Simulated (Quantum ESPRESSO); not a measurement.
# Si (6H polytype, cell built by hand): band edges, effective masses and transport

How do electrons and holes move in Si (6H polytype, cell built by hand)? Find the band edges, their curvature and the transport coefficients against doping.

Program: Quantum ESPRESSO 7.5. Level of theory: DFT PBEsol, scalar-relativistic, plane waves, GBRV ultrasoft pseudopotentials. Results are calculated unless marked as measured.

This is not the structure that Si takes at ambient pressure and room temperature (diamond type); it is a model or a phase of other conditions.

## 1. The starting structure

Symmetry: P6_3/mmc, No. 194, hexagonal system. The conventional cell has a = 3.840 Å, b = 3.840 Å, c = 18.812 Å, α = 90.00°, β = 90.00°, γ = 120.00°. Si has 4 Si at 2.35 Å nearest. Nearest to Si lie 4 Si at 2.35 Å. Nearest to Si lie 4 Si at 2.35 Å.

## 2. A first look on a coarse mesh

A coarse mesh with broad smearing shows cheaply whether there is a gap and how far the cell is from rest. The later settings follow from it.

The input, probe.in:

```
 &control
    calculation='scf',
    prefix='x',
    outdir='./tmp',
    pseudo_dir='./pseudo',
    tprnfor=.true.,
    tstress=.true.,
    verbosity='high',
 /
 &system
    ibrav=0,
    nat=12,
    ntyp=1,
    ecutwfc=40.0,
    ecutrho=240.0,
    occupations='smearing',
    smearing='gaussian',
    degauss=0.01,
 /
 &electrons
    conv_thr=1.0d-07,
    mixing_beta=0.7,
    electron_maxstep=100,
 /
ATOMIC_SPECIES
 Si     28.0850  Si.upf
CELL_PARAMETERS angstrom
     3.840000000    0.000000000    0.000000000
    -1.920000000    3.325538000    0.000000000
     0.000000000    0.000000000   18.812081000
ATOMIC_POSITIONS crystal
 Si     0.000000000   0.000000000   0.687500000
 Si     0.333333000   0.666667000   0.854167000
 Si     0.666667000   0.333333000   0.020833000
 Si     0.000000000   0.000000000   0.187500000
 Si     0.666667000   0.333333000   0.354167000
 Si     0.333333000   0.666667000   0.520833000
 Si     0.000000000   0.000000000   0.812500000
 Si     0.333333000   0.666667000   0.979167000
 Si     0.666667000   0.333333000   0.145833000
 Si     0.000000000   0.000000000   0.312500000
 Si     0.666667000   0.333333000   0.479167000
 Si     0.333333000   0.666667000   0.645833000
K_POINTS automatic
 6 6 1 0 0 0
```

On the command line:

```
OMP_NUM_THREADS=1 mpirun -n 4 pw.x -nk 4 -in probe.in > probe.out
```

Log:

```text
Program PWSCF v.7.5

     This program is part of the open-source Quantum ESPRESSO suite
     for quantum simulation of materials; please cite
         "P. Giannozzi et al., J. Phys.:Condens. Matter 21 395502 (2009);
         "P. Giannozzi et al., J. Phys.:Condens. Matter 29 465901 (2017);
         "P. Giannozzi et al., J. Chem. Phys. 152 154105 (2020);
     in publications or presentations arising from this work. More details at

     Message from routine setup:
     using ibrav=0 with symmetry is DISCOURAGED, use correct ibrav instead

     G-vector sticks info
     --------------------
     sticks:   dense  smooth     PW     G-vecs:    dense   smooth      PW
     Sum         859     583    163               101629    55505    8941

     Using Slab Decomposition

     bravais-lattice index     =            0
     lattice parameter (alat)  =       7.2565  a.u.
     unit-cell volume          =    1621.1626 (a.u.)^3
     number of atoms/cell      =           12
     number of atomic types    =            1
     number of electrons       =        48.00
     number of Kohn-Sham states=           29
     kinetic-energy cutoff     =      40.0000  Ry
     charge density cutoff     =     240.0000  Ry
     scf convergence threshold =      1.0E-07
     mixing beta               =       0.7000
     number of iterations used =            8  plain     mixing
     Exchange-correlation= SLA  PW   PSX  PSC
                           (   1   4  10   8   0   0   0)

     celldm(1)=   7.256548  celldm(2)=   0.000000  celldm(3)=   0.000000
     celldm(4)=   0.000000  celldm(5)=   0.000000  celldm(6)=   0.000000

     crystal axes: (cart. coord. in units of alat)
               a(1) = (   1.000000   0.000000   0.000000 )
               a(2) = (  -0.500000   0.866026   0.000000 )
               a(3) = (   0.000000   0.000000   4.898979 )

     reciprocal axes: (cart. coord. in units 2 pi/alat)
               b(1) = (  1.000000  0.577350 -0.000000 )
               b(2) = (  0.000000  1.154700  0.000000 )
               b(3) = (  0.000000 -0.000000  0.204124 )

     PseudoPot. # 1 for Si read from file:
     ./pseudo/Si.upf
     Pseudo is Ultrasoft + core correction, Zval =  4.0
     Using radial grid of  899 points,  6 beta functions with:
                l(1) =   0
                l(2) =   0
                l(3) =   1
                l(4) =   1
                l(5) =   2
                l(6) =   2
     Q(r) pseudized with  8 coefficients,  rinner =    0.900   0.900   0.900
                                                       0.900   0.900

     atomic species   valence    mass     pseudopotential
     Si                4.00    28.08500     Si( 1.00)

     24 Sym. Ops., with inversion, found (12 have fractional translation)

                                    s                        frac. trans.

      isym =  1     identity

 cryst.   s( 1) = (     1          0          0      )
                  (     0          1          0      )
                  (     0          0          1      )

 cart.    s( 1) = (  1.0000000  0.0000000  0.0000000 )
                  (  0.0000000  1.0000000  0.0000000 )
                  (  0.0000000  0.0000000  1.0000000 )

      isym =  2     180 deg rotation - cart. axis [0,0,1]

 cryst.   s( 2) = (    -1          0          0      )    f =(  0.0000000 )
                  (     0         -1          0      )       (  0.0000000 )
                  (     0          0          1      )       (  0.5000000 )

 cart.    s( 2) = ( -1.0000000  0.0000000  0.0000000 )    f =(  0.0000000 )
                  (  0.0000000 -1.0000000  0.0000000 )       (  0.0000000 )
                  (  0.0000000  0.0000000  1.0000000 )       (  2.4494897 )

      isym =  3     180 deg rotation - cart. axis [0,1,0]

 cryst.   s( 3) = (    -1          0          0      )    f =(  0.0000000 )
                  (     1          1          0      )       (  0.0000000 )
                  (     0          0         -1      )       (  0.5000000 )

 cart.    s( 3) = ( -1.0000000  0.0000000  0.0000000 )    f =(  0.0000000 )
                  (  0.0000000  1.0000000  0.0000000 )       (  0.0000000 )
                  (  0.0000000  0.0000000 -1.0000000 )       (  2.4494897 )

      isym =  4     180 deg rotation - cart. axis [1,0,0]

 cryst.   s( 4) = (     1          0          0      )
                  (    -1         -1          0      )
                  (     0          0         -1      )

 cart.    s( 4) = (  1.0000000  0.0000000  0.0000000 )
                  (  0.0000000 -1.0000000  0.0000000 )
                  (  0.0000000  0.0000000 -1.0000000 )

      isym =  5      60 deg rotation - cryst. axis [0,0,1]

 cryst.   s( 5) = (     1          1          0      )    f =(  0.0000000 )
                  (    -1          0          0      )       (  0.0000000 )
                  (     0          0          1      )       (  0.5000000 )

 cart.    s( 5) = (  0.5000000 -0.8660253  0.0000000 )    f =(  0.0000000 )
                  (  0.8660255  0.5000000  0.0000000 )       (  0.0000000 )
                  (  0.0000000  0.0000000  1.0000000 )       (  2.4494897 )

      isym =  6      60 deg rotation - cryst. axis [0,0,-1]

 cryst.   s( 6) = (     0         -1          0      )    f =(  0.0000000 )
                  (     1          1          0      )       (  0.0000000 )
                  (     0          0          1      )       (  0.5000000 )

 cart.    s( 6) = (  0.5000000  0.8660253  0.0000000 )    f =(  0.0000000 )
                  ( -0.8660255  0.5000000  0.0000000 )       (  0.0000000 )
                  (  0.0000000  0.0000000  1.0000000 )       (  2.4494897 )

      isym =  7     120 deg rotation - cryst. axis [0,0,1]

 cryst.   s( 7) = (     0          1          0      )
                  (    -1         -1          0      )
                  (     0          0          1      )

 cart.    s( 7) = ( -0.5000000 -0.8660253  0.0000000 )
                  (  0.8660255 -0.5000000  0.0000000 )
                  (  0.0000000  0.0000000  1.0000000 )

      isym =  8     120 deg rotation - cryst. axis [0,0,-1]

 cryst.   s( 8) = (    -1         -1          0      )
                  (     1          0          0      )
                  (     0          0          1      )

 cart.    s( 8) = ( -0.5000000  0.8660253  0.0000000 )
                  ( -0.8660255 -0.5000000  0.0000000 )
                  (  0.0000000  0.0000000  1.0000000 )

      isym =  9     180 deg rotation - cryst. axis [1,-1,0]

 cryst.   s( 9) = (     0         -1          0      )    f =(  0.0000000 )
[...]
7.6970   7.9370   8.1265   8.6642   8.6651

     occupation numbers
     1.0000   1.0000   1.0000   1.0000   1.0000   1.0000   1.0000   1.0000
     1.0000   1.0000   1.0000   1.0000   1.0000   1.0000   1.0000   1.0000
     1.0000   1.0000   1.0000   1.0000   1.0000   1.0000   1.0000   1.0000
     0.0000   0.0000   0.0000   0.0000   0.0000

          k = 0.0000 0.3849 0.0000 (  6906 PWs)   bands (ev):

    -4.5969  -4.2686  -4.2297  -3.2813  -3.2503  -2.2467  -0.9629  -0.1177
     0.0364   0.8754   0.9878   1.6331   1.8401   2.5785   2.7492   3.5482
     3.8233   3.8332   3.8587   4.4251   4.6184   4.6294   4.9135   5.2048
     6.7885   7.2123   7.2936   7.8116   7.8977

     occupation numbers
     1.0000   1.0000   1.0000   1.0000   1.0000   1.0000   1.0000   1.0000
[...]
0.0002   0.0000   0.0000   0.0000   0.0000

          k = 0.0000-0.5774 0.0000 (  6924 PWs)   bands (ev):

[...]
6.6776   7.0238   7.1249   7.3966   7.8244

     occupation numbers
[...]
0.0079   0.0000   0.0000   0.0000   0.0000

          k = 0.1667 0.2887 0.0000 (  6903 PWs)   bands (ev):

[...]
7.9703   8.4458   8.6135   9.0343   9.1069

     occupation numbers
[...]
0.0000   0.0000   0.0000   0.0000   0.0000

          k = 0.1667 0.4811 0.0000 (  6926 PWs)   bands (ev):

[...]
7.4554   7.9746   8.3613   8.6958   8.7220

     occupation numbers
[...]
1.0000   1.0000   1.0000   1.0000   1.0000   1.0000   1.0000   1.0000
     1.0000   1.0000   1.0000   1.0000   1.0000   1.0000   1.0000   1.0000
     0.0000   0.0000   0.0000   0.0000   0.0000

          k = 0.3333 0.5774 0.0000 (  6879 PWs)   bands (ev):

    -2.6300  -2.6300  -2.5717  -2.5614  -2.4729  -2.4729  -0.8666  -0.8666
    -0.7095  -0.6330  -0.4235  -0.4235   1.4511   1.4511   1.6847   2.1000
     2.3549   2.3549   3.1775   3.1775   3.3448   4.0152   4.1235   4.1235
     7.5700   7.5700   7.6219   9.4225   9.5243

     occupation numbers
     1.0000   1.0000   1.0000   1.0000   1.0000   1.0000   1.0000   1.0000
     1.0000   1.0000   1.0000   1.0000   1.0000   1.0000   1.0000   1.0000
     1.0000   1.0000   1.0000   1.0000   1.0000   1.0000   1.0000   1.0000
     0.0000   0.0000   0.0000   0.0000   0.0000

     the Fermi energy is     6.4453 ev

!    total energy              =    -114.71200148 Ry
     estimated scf accuracy    <       0.00000009 Ry
     smearing contrib. (-TS)   =      -0.00005249 Ry
     internal energy E=F+TS    =    -114.71194899 Ry

     The total energy is F=E-TS. E is the sum of the following terms:
     one-electron contribution =      30.56926554 Ry
     hartree contribution      =       6.62013689 Ry
     xc contribution           =     -51.16763846 Ry
     ewald contribution        =    -100.73371296 Ry

     convergence has been achieved in   8 iterations

     Forces acting on atoms (cartesian axes, Ry/au):

     atom    1 type  1   force =    -0.00000000   -0.00000000   -0.00577254
     atom    2 type  1   force =     0.00000000    0.00000000    0.00196563
     atom    3 type  1   force =    -0.00000000    0.00000000    0.00013001
     atom    4 type  1   force =    -0.00000000   -0.00000000   -0.00577254
     atom    5 type  1   force =     0.00000000   -0.00000000    0.00196563
     atom    6 type  1   force =     0.00000000    0.00000000    0.00013001
     atom    7 type  1   force =     0.00000000    0.00000000    0.00577254
     atom    8 type  1   force =     0.00000000    0.00000000   -0.00013001
     atom    9 type  1   force =    -0.00000000    0.00000000   -0.00196563
     atom   10 type  1   force =     0.00000000    0.00000000    0.00577254
     atom   11 type  1   force =     0.00000000    0.00000000   -0.00013001
     atom   12 type  1   force =    -0.00000000   -0.00000000   -0.00196563
     The non-local contrib.  to forces
     atom    1 type  1   force =     0.00000000    0.00000000   -0.00106596
     atom    2 type  1   force =     0.00000000   -0.00000000   -0.00619745
     atom    3 type  1   force =     0.00000000    0.00000000    0.00083000
     atom    4 type  1   force =     0.00000000    0.00000000   -0.00106596
[...]
The ionic contribution  to forces
[...]
The local contribution  to forces
[...]
The core correction contribution to forces
[...]
The Hubbard contrib.    to forces
[...]
The SCF correction term to forces
[...]
atom    5 type  1   force =    -0.00000000    0.00000000    0.00024082
     atom    6 type  1   force =     0.00000000   -0.00000000   -0.00005267
     atom    7 type  1   force =    -0.00000000    0.00000000    0.00018703
     atom    8 type  1   force =     0.00000000   -0.00000000    0.00005267
     atom    9 type  1   force =    -0.00000000    0.00000000   -0.00024082
     atom   10 type  1   force =     0.00000000   -0.00000000    0.00018703
     atom   11 type  1   force =    -0.00000000    0.00000000    0.00005267
     atom   12 type  1   force =     0.00000000   -0.00000000   -0.00024082

     Total force =     0.012199     Total SCF correction =     0.000619

     Computing stress (Cartesian axis) and pressure

          total   stress  (Ry/bohr**3)                   (kbar)     P=        0.19
  -0.00000814  -0.00000000   0.00000000           -1.20       -0.00        0.00
   0.00000000  -0.00000814   0.00000000            0.00       -1.20        0.00
   0.00000000   0.00000000   0.00002018            0.00        0.00        2.97

     kinetic stress (kbar)   2192.50     -0.00     -0.00
                               -0.00   2192.50     -0.00
                               -0.00     -0.00   2191.67

     local   stress (kbar)   -269.81      0.00      0.00
                                0.00   -269.81      0.00
                                0.00      0.00   -331.53

     nonloc. stress (kbar)   1941.22      0.00     -0.00
                                0.00   1941.22      0.00
                               -0.00     -0.00   1937.48

     hartree stress (kbar)    192.86     -0.00     -0.00
                               -0.00    192.86     -0.00
                               -0.00     -0.00    214.98

     exc-cor stress (kbar)    994.02      0.00     -0.00
                                0.00    994.02      0.00
                               -0.00      0.00    994.10

     corecor stress (kbar)  -1989.17     -0.00      0.00
                               -0.00  -1989.17     -0.00
                                0.00     -0.00  -1988.74

     ewald   stress (kbar)  -3062.82     -0.00      0.00
                               -0.00  -3062.82      0.00
                                0.00      0.00  -3014.99

     hubbard stress (kbar)      0.00      0.00      0.00
                                0.00      0.00      0.00
                                0.00      0.00      0.00

     DFT-D   stress (kbar)      0.00      0.00      0.00
[...]
XDM     stress (kbar)      0.00      0.00      0.00
[...]
dft-nl  stress (kbar)      0.00      0.00      0.00
                                0.00      0.00      0.00
                                0.00      0.00      0.00

     TS-vdW  stress (kbar)      0.00      0.00      0.00
                                0.00      0.00      0.00
                                0.00      0.00      0.00

     MDB     stress (kbar)      0.00      0.00      0.00
                                0.00      0.00      0.00
                                0.00      0.00      0.00

     3D-RISM stress (kbar)      0.00      0.00      0.00
                                0.00      0.00      0.00
                                0.00      0.00      0.00

     Writing all to output data dir ./tmp/x.save/ :
     XML data file, charge density, pseudopotentials, collected wavefunctions

   JOB DONE.
```

Run time: 16 s. Hardware: 4 MPI ranks of Arm Neoverse V1, shared host; peak memory 0.2 GiB.

A gap read on the k-mesh alone can miss the band edges.

This step gave:

```
free energy                  : -1560.7363 eV
energy per atom              : -130.0613 eV
volume per atom              : 20.02 Å³
pressure                     : 0.01900 GPa
gap on the ground-state mesh : 0.4493 eV
```

Force by atom:

```tsv
atom	x (eV/Å)	y (eV/Å)	z (eV/Å)	size
Si1	0.000	0.000	-0.148	0.148
Si2	0.000	0.000	0.051	0.051
Si3	0.000	0.000	0.003	0.003
Si4	0.000	0.000	-0.148	0.148
Si5	0.000	0.000	0.051	0.051
Si6	0.000	0.000	0.003	0.003
Si7	0.000	0.000	0.148	0.148
Si8	0.000	0.000	-0.003	0.003
Si9	0.000	0.000	-0.051	0.051
Si10	0.000	0.000	0.148	0.148
Si11	0.000	0.000	-0.003	0.003
Si12	0.000	0.000	-0.051	0.051
```

The cell starts near rest (0.0 GPa), and the mesh shows a gap of 0.45 eV.

[end of part 1 of 7]

[Launcher and loader lines and one remark on files are left out of these logs.]

[Logs are printed without paths, hosts, clocks, repeated set-up lines and the standing remarks that a program may print on its own settings, such as how far it seeks lower states.]

[Hosts, paths, dates, database ids (printed as entryN), source tags and the programs' standing remarks are cut or masked in the printed files.]
